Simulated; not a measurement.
**V3BiB antiperovskite: lattice stability ahead of a resistivity run**

Question: is the lattice of V3BiB antiperovskite stable, and if so, what are its coupling constant and resistivity?

Calculated with an electronic-structure code; DFT PBEsol, scalar-relativistic, plane waves, PAW.

The structure was built from a prototype and need not be the compound's stable phase.

### Step 1. The structure

It takes space group Pm-3m (No. 221, cubic). Conventional cell: a = 4.322 Å, b = 4.322 Å, c = 4.322 Å, α = 90.00°, β = 90.00°, γ = 90.00°. Nearest to Bi lie 12 V at 3.06 Å. Nearest to V lie 2 B at 2.16 Å and 8 V at 3.06 Å and 4 Bi at 3.06 Å. Nearest to B lie 6 V at 2.16 Å. Farther neighbours are not listed.

### Step 2. Rough relaxation

The start is far from rest, so a relaxation with loose thresholds does the first part.

File input.yaml:

```yaml
crystal:
  lattice:
    - [4.32168, 0.0, 0.0]
    - [0.0, 4.32168, 0.0]
    - [0.0, 0.0, 4.32168]
  atoms:
    - { symbol: Bi, position: [0.0, 0.0, 0.0] }
    - { symbol: V, position: [0.5, 0.5, 0.0] }
    - { symbol: V, position: [0.5, 0.0, 0.5] }
    - { symbol: V, position: [0.0, 0.5, 0.5] }
    - { symbol: B, position: [0.5, 0.5, 0.5] }
kpoints:
  mp_grid: { grid: [6, 6, 6] }
hamiltonian:
  xc: pbesol
scf:
  occupations: { method: gaussian, width: 0.1 }
output:
  forces: true
  stress: true
  eigenvalues: true
relax:
  adjacent_minimum: "off"
  f_tol: 0.05
  max_steps: 80
  cell: { stress_tol: 0.5 }
```

The run is started by

```console
$ dft run input.yaml --threads 4 --pin off --max-ram 16384MiB --backend cpu --events-out ev --progress --plain --runs-dir out
```

Numbers of over 12 decimals in the logs are rounded to 6 here.

What it wrote:

```text
The last accepted step is kept in <dir> (removed where the run ends without a failure and the disk answers)
Engine: dft, aarch64-unknown-linux-gnu
Pseudopotentials: kind: paw
Pseudopotential: Bi, paw, valence charge 15, recommended cutoff 420 eV (normal), Bi.paw
Pseudopotential: V, paw, valence charge 13, recommended cutoff 420 eV (normal), V.paw
Pseudopotential: B, paw, valence charge 3, recommended cutoff 420 eV (normal), B.paw
Functional definition: PBEsol
  exchange = pbesol_x
  correlation = pbesol_c
Crystal: 5 atoms, lattice volume = 80.716 Å³
Basis set: ecut = 420 eV, 1575 PW (Γ), exchange–correlation on 60×60×60 points (8 copies of the dense FFT grid, shifted against one another)
Bands: 35, of which v1, the nominal top of the filled ones, is band 29 counted from 1 (28 counted from 0)
Symmetry: 48 space group operations
Space group: Pm-3m (ITA 221), of the structure as read, at distance tolerance 4.3e-5 Å
k-points: 20 of 216
Non-local potential: Bi, projectors of the file, l = 0: 2, l = 1: 2, l = 2: 2, l = 3: 2
Non-local potential: V, projectors of the file, l = 0: 3, l = 1: 2, l = 2: 3, l = 3: 1
Non-local potential: B, projectors of the file, l = 0: 2, l = 1: 2, l = 2: 1
PAW form: soft (Blöchl's): semilocal exchange-correlation on the pseudo side does not see the compensation charge
PAW frozen core: Bi, regenerated for the run's functional, and the local potential with it (the file was generated under x = pbe(κ = 0.804, μ = 0.219515), c = pbe(β = 0.066725))
PAW frozen core: V, regenerated for the run's functional, and the local potential with it (the file was generated under x = pbe(κ = 0.804, μ = 0.219515), c = pbe(β = 0.066725))
PAW frozen core: B, regenerated for the run's functional, and the local potential with it (the file was generated under x = pbe(κ = 0.804, μ = 0.219515), c = pbe(β = 0.066725))
PAW one-centre angular grid: Bi, 590 points (default); XC on 64 Gauss nodes
PAW one-centre angular grid: V, 590 points (default); XC on 64 Gauss nodes
PAW one-centre angular grid: B, 110 points (default); XC on 64 Gauss nodes
Initial density: superposition of atomic densities (neutral atoms: chi_scale 0, normalization atom), corrected by the library's trained network
Initial wavefunctions: pseudopotential atomic-orbital guess
Functional: x = pbesol(κ = 0.804, μ = 0.123457), c = pbesol(β = 0.046)
SCF iter   1: F=—  HF=-21049.463658 eV  |F-HF|=—  |Δ(HF+E_count)|=         —  Δρ=9.42e-3  dr2=7.64e-2  ethr=1.77e-3  ⟨swp⟩=5.3  Hψ=2401  notcnv=0
preconditioner: auto → Kerker (q_TF=auto, 2.575 Å⁻¹)  [metal: Δε(μ)=0.006 eV  Ē_g=10.093 eV  σ=0.100 eV  W_gap=0.03  n_scr=26 (ndim 8)  ℏωp=23.7 eV  f_vac=0.000  D(μ)=8.92/eV (n_scr^D=122)]
SCF iter   2: F=—  HF=-21049.449068 eV  |F-HF|=—  |Δ(HF+E_count)|=   1.46e-2  Δρ=4.66e-3  dr2=1.97e-2  ethr=1.34e-4  ⟨swp⟩=1.1  Hψ=877  notcnv=0
SCF iter   3: F=—  HF=-21049.444402 eV  |F-HF|=—  |Δ(HF+E_count)|=   4.67e-3  Δρ=8.79e-4  dr2=8.43e-4  ethr=3.46e-5  ⟨swp⟩=2.0  Hψ=896  notcnv=0
SCF iter   4: F=—  HF=-21049.444228 eV  |F-HF|=—  |Δ(HF+E_count)|=   1.74e-4  Δρ=3.81e-4  dr2=1.31e-4  ethr=1.48e-6  ⟨swp⟩=2.0  Hψ=918  notcnv=0
SCF iter   5: F=—  HF=-21049.444195 eV  |F-HF|=—  |Δ(HF+E_count)|=   3.28e-5  Δρ=1.51e-4  dr2=1.51e-5  ethr=2.29e-7  ⟨swp⟩=2.0  Hψ=887  notcnv=0
SCF iter   6: F=—  HF=-21049.444243 eV  |F-HF|=—  |Δ(HF+E_count)|=   4.84e-5  Δρ=3.47e-5  dr2=7.86e-7  ethr=2.64e-8  ⟨swp⟩=2.0  Hψ=901  notcnv=0
SCF iter   7: F=-21049.444243 eV  HF=-21049.444243 eV  |F-HF|=2.00e-8  |Δ(HF+E_count)|=   2.26e-8  Δρ=8.23e-6  dr2=5.29e-8  ethr=1.75e-10  ⟨swp⟩=7.1  Hψ=3044  notcnv=0
SCF 1 converged in 7 iterations: F = -21049.444243 eV  dr2 = 5.29e-8
  greatest PAW one-centre occupation: 0.999 electrons in one spin orbital (limit 2), on the V atom at site 2 (counted from 0), in its partial waves of l = 0
relax step   1: F+E_penalty+E_count = -21049.44424340 eV  Δ(F+E_penalty+E_count) = +0.000e0 eV  max|allowed force component| = 5.859e-29 eV/Å  Δτ_max = 0.0000 Å  P = -16.979 GPa  Ω = 80.716 Å³  (7 SCF iters, dr2 threshold 1.00e-7 eV, accepted)
Crystal: 5 atoms, lattice volume = 69.477 Å³
Basis set: ecut = 420 eV, 1357 PW (Γ), exchange–correlation on 60×60×60 points (8 copies of the dense FFT grid, shifted against one another)
Initial density: handed on by an earlier stage of this run
Initial wavefunctions: those handed on with the density
iter 1 solved again at ethr=1.59e-3 eV; its pass at ethr=3.10e-3 eV (dr2=9.05e-1 eV) is discarded
SCF iter   1: F=—  HF=-21050.325864 eV  |F-HF|=—  |Δ(HF+E_count)|=         —  Δρ=2.25e-2  dr2=9.19e-1  ethr=1.59e-3  ⟨swp⟩=1.0  Hψ=3595  notcnv=0
preconditioner: auto → Kerker (q_TF=auto, 2.640 Å⁻¹)  [metal: Δε(μ)=0.010 eV  Ē_g=10.458 eV  σ=0.100 eV  W_gap=0.06  n_scr=18 (ndim 8)  ℏωp=25.6 eV  f_vac=0.000  D(μ)=7.20/eV (n_scr^D=92)]
SCF iter   2: F=—  HF=-21050.157460 eV  |F-HF|=—  |Δ(HF+E_count)|=   1.68e-1  Δρ=1.14e-2  dr2=2.98e-1  ethr=1.59e-3  ⟨swp⟩=2.0  Hψ=933  notcnv=0
SCF iter   3: F=—  HF=-21050.078706 eV  |F-HF|=—  |Δ(HF+E_count)|=   7.88e-2  Δρ=3.47e-3  dr2=1.54e-2  ethr=5.22e-4  ⟨swp⟩=2.0  Hψ=1142  notcnv=0  defer=12
SCF iter   4: F=—  HF=-21050.073103 eV  |F-HF|=—  |Δ(HF+E_count)|=   5.60e-3  Δρ=1.21e-3  dr2=1.96e-3  ethr=2.71e-5  ⟨swp⟩=2.0  Hψ=1033  notcnv=0  defer=16
SCF iter   5: F=—  HF=-21050.072555 eV  |F-HF|=—  |Δ(HF+E_count)|=   5.48e-4  Δρ=3.99e-4  dr2=8.19e-5  ethr=3.44e-6  ⟨swp⟩=2.0  Hψ=901  notcnv=0  defer=16
SCF iter   6: F=—  HF=-21050.072524 eV  |F-HF|=—  |Δ(HF+E_count)|=   3.15e-5  Δρ=5.21e-5  dr2=1.38e-6  ethr=1.44e-7  ⟨swp⟩=2.0  Hψ=898  notcnv=0  defer=16
SCF iter   7: F=-21050.072524 eV  HF=-21050.072524 eV  |F-HF|=2.09e-7  |Δ(HF+E_count)|=   8.88e-8  Δρ=2.74e-5  dr2=4.38e-7  ethr=8.77e-10  ⟨swp⟩=8.2  Hψ=3330  notcnv=0
SCF 2 converged in 7 iterations: F = -21050.072524 eV  dr2 = 4.38e-7
relax step   2: F+E_penalty+E_count = -21050.07252390 eV  Δ(F+E_penalty+E_count) = -6.283e-1 eV  max|allowed force component| = 1.004e-29 eV/Å  Δτ_max = 0.0000 Å  P = +1.860 GPa  Ω = 69.477 Å³  energy of the carried Pulay correction = +4.489e-3 eV  (7 SCF iters, dr2 threshold 5.00e-7 eV, accepted)
Crystal: 5 atoms, lattice volume = 70.445 Å³
iter 1 solved again at ethr=1.63e-5 eV; its pass at ethr=3.10e-3 eV (dr2=9.27e-3 eV) is discarded
SCF iter   1: F=—  HF=-21050.078885 eV  |F-HF|=—  |Δ(HF+E_count)|=         —  Δρ=2.22e-3  dr2=9.49e-3  ethr=1.63e-5  ⟨swp⟩=1.8  Hψ=3136  notcnv=0
preconditioner: auto → Kerker (q_TF=auto, 2.634 Å⁻¹)  [metal: Δε(μ)=0.010 eV  Ē_g=10.637 eV  σ=0.100 eV  W_gap=0.05  n_scr=18 (ndim 8)  ℏωp=25.4 eV  f_vac=0.000  D(μ)=6.75/eV (n_scr^D=80)]
SCF iter   2: F=—  HF=-21050.077162 eV  |F-HF|=—  |Δ(HF+E_count)|=   1.72e-3  Δρ=1.16e-3  dr2=3.20e-3  ethr=1.63e-5  ⟨swp⟩=2.0  Hψ=798  notcnv=0
SCF iter   3: F=—  HF=-21050.076303 eV  |F-HF|=—  |Δ(HF+E_count)|=   8.59e-4  Δρ=3.09e-4  dr2=1.24e-4  ethr=5.62e-6  ⟨swp⟩=2.0  Hψ=910  notcnv=0
SCF iter   4: F=—  HF=-21050.076232 eV  |F-HF|=—  |Δ(HF+E_count)|=   7.17e-5  Δρ=1.19e-4  dr2=1.85e-5  ethr=2.17e-7  ⟨swp⟩=2.0  Hψ=962  notcnv=0
SCF iter   5: F=—  HF=-21050.076226 eV  |F-HF|=—  |Δ(HF+E_count)|=   5.08e-6  Δρ=4.53e-5  dr2=1.11e-6  ethr=3.25e-8  ⟨swp⟩=2.0  Hψ=923  notcnv=0
SCF iter   6: F=-21050.076226 eV  HF=-21050.076226 eV  |F-HF|=1.24e-8  |Δ(HF+E_count)|=   2.32e-7  Δρ=7.27e-6  dr2=2.23e-8  ethr=8.77e-10  ⟨swp⟩=5.5  Hψ=2705  notcnv=0
SCF 3 converged in 6 iterations: F = -21050.076226 eV  dr2 = 2.23e-8
  greatest PAW one-centre occupation: 0.999 electrons in one spin orbital (limit 2), on the V atom at site 1 (counted from 0), in its partial waves of l = 0
relax step   3: F+E_penalty+E_count = -21050.07622625 eV  Δ(F+E_penalty+E_count) = -3.702e-3 eV  max|allowed force component| = 3.418e-30 eV/Å  Δτ_max = 0.0000 Å  P = -0.468 GPa  Ω = 70.445 Å³  energy of the carried Pulay correction = +4.076e-3 eV  (6 SCF iters, dr2 threshold 5.00e-7 eV, accepted)
Initial wavefunctions: pseudopotential atomic-orbital guess (no wavefunctions were taken with the density)
iter 1 solved again at ethr=1.08e-7 eV; its pass at ethr=3.10e-3 eV (dr2=6.13e-5 eV) is discarded
SCF iter   1: F=—  HF=-21050.072353 eV  |F-HF|=—  |Δ(HF+E_count)|=         —  Δρ=2.19e-4  dr2=4.62e-6  ethr=1.08e-7  ⟨swp⟩=4.1  Hψ=4467  notcnv=0
preconditioner: auto → Kerker (q_TF=auto, 2.634 Å⁻¹)  [metal: Δε(μ)=0.008 eV  Ē_g=10.617 eV  σ=0.100 eV  W_gap=0.04  n_scr=18 (ndim 8)  ℏωp=25.4 eV  f_vac=0.000  D(μ)=6.78/eV (n_scr^D=80)]
SCF iter   2: F=—  HF=-21050.072318 eV  |F-HF|=—  |Δ(HF+E_count)|=   3.52e-5  Δρ=1.30e-4  dr2=3.56e-6  ethr=8.10e-9  ⟨swp⟩=2.0  Hψ=1277  notcnv=0
SCF iter   3: F=—  HF=-21050.072319 eV  |F-HF|=—  |Δ(HF+E_count)|=   1.28e-6  Δρ=2.57e-5  dr2=8.45e-8  ethr=6.25e-9  ⟨swp⟩=2.0  Hψ=874  notcnv=0
SCF iter   4: F=—  HF=-21050.072319 eV  |F-HF|=—  |Δ(HF+E_count)|=   2.77e-8  Δρ=4.40e-6  dr2=7.62e-9  ethr=1.48e-10  ⟨swp⟩=2.0  Hψ=1218  notcnv=0
iter 5 did not close the SCF: its close was put off for the readings that it lacked (scf_convergence_deferred on its scf_iter line)
SCF iter   5: F=-21050.072319 eV  HF=-21050.072319 eV  |F-HF|=5.97e-10  |Δ(HF+E_count)|=   1.08e-8  Δρ=1.55e-6  dr2=1.11e-9  ethr=1.34e-11  ⟨swp⟩=2.0  Hψ=1278  notcnv=0
SCF iter   6: F=-21050.072319 eV  HF=-21050.072319 eV  |F-HF|=3.64e-12  |Δ(HF+E_count)|=  5.82e-11  Δρ=2.37e-7  dr2=2.48e-11  ethr=1.95e-12  ⟨swp⟩=2.2  Hψ=2122  notcnv=0
SCF 4 converged in 6 iterations: F = -21050.072319 eV  dr2 = 2.48e-11
  greatest PAW one-centre occupation: 0.999 electrons in one spin orbital (limit 2), on the V atom at site 3 (counted from 0), in its partial waves of l = 0
relax step   4: F+E_penalty+E_count = -21050.07231934 eV  Δ(F+E_penalty+E_count) = +3.907e-3 eV  max|allowed force component| = 9.046e-30 eV/Å  Δτ_max = 0.0000 Å  P = -0.472 GPa  Ω = 70.445 Å³  stress off target by 4.72e-1 GPa  SCF on the basis re-selected at this cell (its energy is not comparable with the rows above)  (6 SCF iters)
basis re-selected at this cell: Δ(F+E_penalty+E_count) = +3.907e-3 eV, ΔP = -0.004 GPa vs the last step (what re-selecting the basis moved, of the pressure what is left beyond the Pulay correction that the steps carried, after the strain that the cell walked since its last selection, with what the two solves' SCF thresholds leave and, on support functions, any second-order correction that the steps lacked; it is no m [...]
SCF converged after 6 iterations
Free energy (F): -21050.072319 eV
Harris-Foulkes:  -21050.072319 eV  (|F-HF|=3.64e-12)
Internal energy: -21050.038427 eV  (E = F + TS)
E sigma→0 (E₀):  -21050.055373 eV
Entropy (-TS):   -0.033893 eV (-6.779 meV/atom)
Fermi energy:    16.375053 eV
--- Per-component energies (eV) ---
  E_band       = -450.109246
  E_kinetic    = 1366.786240
  E_local      = -4093.499815  (includes V_loc(G=0)·N_el)
  E_nonlocal   = 445.870549
  E_hartree    = 1698.747977
  E_xc         = -570.863888
  E_vxc        = -677.453309  (∫ρ·V_xc dr)
  E_paw        = -13849.630376  (= ΣΔE_a)
  E_vpaw       = -889.309222  (= ΣTr[D̂ρ^β])
  E_aug_tail   = 0.000256  (compensation charges beyond the density's cutoff)
  E_ewald      = -6048.002870
  E_core_change = 0.553500  (= ΣΔE_core)
  E_smearing   = -0.033893  (= −TS)
  E_closure    = 0.000000  (closes the sum)
  Σ components = -21050.072319   (vs F -21050.072319, Δ=0.00e0)
--- Forces (eV/Å), atoms counted from 1 ---
  atom   1  Bi     0.00000000     0.00000000    -0.00000000
  atom   2  V     -0.00000000     0.00000000    -0.00000000
  atom   3  V      0.00000000    -0.00000000     0.00000000
  atom   4  V     -0.00000000     0.00000000    -0.00000000
  atom   5  B     -0.00000000     0.00000000     0.00000000
  max |Σ_I F_I| component: 7.63e-30 eV/Å
--- Stress (GPa, compression-positive) ---
       -0.471973      -0.000000       0.000000
       -0.000000      -0.471973      -0.000000
        0.000000      -0.000000      -0.471973
  P = ⅓ Tr σ = -0.4720 GPa (-4.720 kbar)
--- Band table (eV; the first three rows and the last of 20) ---
  k-point 0: bands = [... 25 lower, 14.3912, 14.3912, 16.9335, 16.9335, 16.9335, 17.5695, 17.5695, 17.9876, ... 2 higher]
  k-point 1: bands = [... 25 lower, 14.4571, 14.7802, 16.1729, 16.8151, 16.9758, 16.9758, 17.5606, 18.0601, ... 2 higher]
  k-point 2: bands = [... 25 lower, 14.6100, 14.8438, 15.8016, 16.5597, 16.9100, 16.9100, 17.4279, 17.7768, ... 2 higher]
  k-point 19: bands = [... 25 lower, 16.0366, 16.0366, 16.0366, 16.0945, 16.0945, 16.0945, 17.3019, 17.3019, ... 2 higher]
--- Relaxed structure (3 steps of the walk, 3 accepted, 1 SCFs on fresh bases) ---
  F+E_penalty+E_count = -21050.07231934 eV   max|allowed force component| = 9.046e-30 eV/Å   (the final SCF, on the basis selected at the relaxed cell)
  cell:  # Å, volume = 70.4450 Å³
    - [4.130000, 0, 0]
    - [0, 4.130000, 0]
    - [0, 0, 4.130000]
  atoms:
    - { symbol: Bi, position: [0, 0, 0] }
    - { symbol: V, position: [0.5, 0.5, 0] }
    - { symbol: V, position: [0.5, 0, 0.5] }
    - { symbol: V, position: [0, 0.5, 0.5] }
    - { symbol: B, position: [0.5, 0.5, 0.5] }
```

Run time: 4.4 s. Hardware: 4 threads of Arm Neoverse V1, shared host; peak memory 0.43 GiB; 15 s of CPU time.

This run has no spin polarisation, although V can carry a moment.

The steps of the relaxation:

| step | energy less that of the first step (eV) | largest force component (eV/Å) | pressure (GPa) | volume (Å³) |
| --- | --- | --- | --- | --- |
| 1 | 0.0000 | 0.0000 | -16.98 | 80.72 |
| 2 | -0.6283 | 0.0000 | 1.86 | 69.48 |
| 3 | -0.6320 | 0.0000 | -0.47 | 70.44 |
| 4* | -0.6281 | 0.0000 | -0.47 | 70.44 |

Relaxation steps marked * repeat the geometry before them on a plane-wave basis chosen anew for their cell, so energy and pressure can jump there.

The run keeps the 48 symmetry operations that it works with, so distortions that break them were not tested.

| conventional cell, symmetrised | before | after | change |
| --- | --- | --- | --- |
| a (Å) | 4.322 | 4.130 | -4.4 % |
| b (Å) | 4.322 | 4.130 | -4.4 % |
| c (Å) | 4.322 | 4.130 | -4.4 % |
| volume (Å³/atom) | 16.14 | 14.09 | -12.7 % |

Final coordinates:

```xyz
5
Lattice="4.1300 0.0000 0.0000 0.0000 4.1300 0.0000 0.0000 0.0000 4.1300" Properties=species:S:1:pos:R:3 pbc="T T T"
Bi    0.0000    0.0000    0.0000
V     2.0650    2.0650    0.0000
V     2.0650    0.0000    2.0650
V     0.0000    2.0650    2.0650
B     2.0650    2.0650    2.0650
```

Numbers from this step:

```yaml
pressure: -0.4720 GPa
volume_per_atom: 14.09 Å³
metallic_on_mesh: yes
gap_on_the_k_mesh: 0 eV
```

The largest force is now zero by symmetry and the largest stress component 0.47 GPa.

### Step 3. Relaxing cell and atoms

Lattice constant and positions set the bands and the force constants, so the cell is relaxed first.

input.yaml, the sections that differ from step 2:

```yaml
crystal:
  lattice:
    - [4.1299997562, 0.0, 0.0]
    - [0.0, 4.1299997562, 0.0]
    - [0.0, 0.0, 4.1299997562]
  atoms:
    - { symbol: Bi, position: [0.0, 0.0, 0.0] }
    - { symbol: V, position: [0.5, 0.5, 0.0] }
    - { symbol: V, position: [0.5, 0.0, 0.5] }
    - { symbol: V, position: [0.0, 0.5, 0.5] }
    - { symbol: B, position: [0.5, 0.5, 0.5] }
relax:
  adjacent_minimum: "off"
  f_tol: 0.005
  max_steps: 80
  cell: { stress_tol: 0.05 }
# kpoints, hamiltonian, scf, output: as in step 2
```

What it wrote:

```text
[the first part of the log is left out]
  E_core_change = 0.553500  (= ΣΔE_core)
  E_smearing   = -0.033672  (= −TS)
  E_closure    = -0.000000  (closes the sum)
  Σ components = -21050.072635   (vs F -21050.072635, Δ=0.00e0)
[...]
--- Stress (GPa, compression-positive) ---
       -0.001274      -0.000000      -0.000000
        0.000000      -0.001274      -0.000000
       -0.000000      -0.000000      -0.001274
  P = ⅓ Tr σ = -0.0013 GPa (-0.013 kbar)
--- Band table (eV; the first three rows and the last of 20) ---
[...]
--- Relaxed structure (3 steps of the walk, 3 accepted, 1 SCFs on fresh bases) ---
[...]
cell:  # Å, volume = 70.2432 Å³
    - [4.126053, 0, 0]
    - [0, 4.126053, 0]
    - [0, 0, 4.126053]
  atoms:
    - { symbol: Bi, position: [0, 0, 0] }
    - { symbol: V, position: [0.5, 0.5, 0] }
    - { symbol: V, position: [0.5, 0, 0.5] }
    - { symbol: V, position: [0, 0.5, 0.5] }
    - { symbol: B, position: [0.5, 0.5, 0.5] }
```

Wall time 4 s (4 threads); peak memory 0.43 GiB.

Little changed from the start: no atom moved by 0.005 Å and no cell edge by 0.1 %.

Numbers from this step:

```
pressure        : -0.001274 GPa
volume per atom : 14.05 Å³
```

The largest force is now zero by symmetry and the largest stress component 0.0013 GPa, small enough for phonons.

[end of part 1 of 2]

[Logs are printed without paths, hosts, clocks, repeated set-up lines and the standing remarks that a program may print on its own settings, such as how far it seeks lower states.]

[Hosts, paths, dates, database ids (printed as entryN), source tags and the programs' standing remarks are cut or masked in the printed files.]
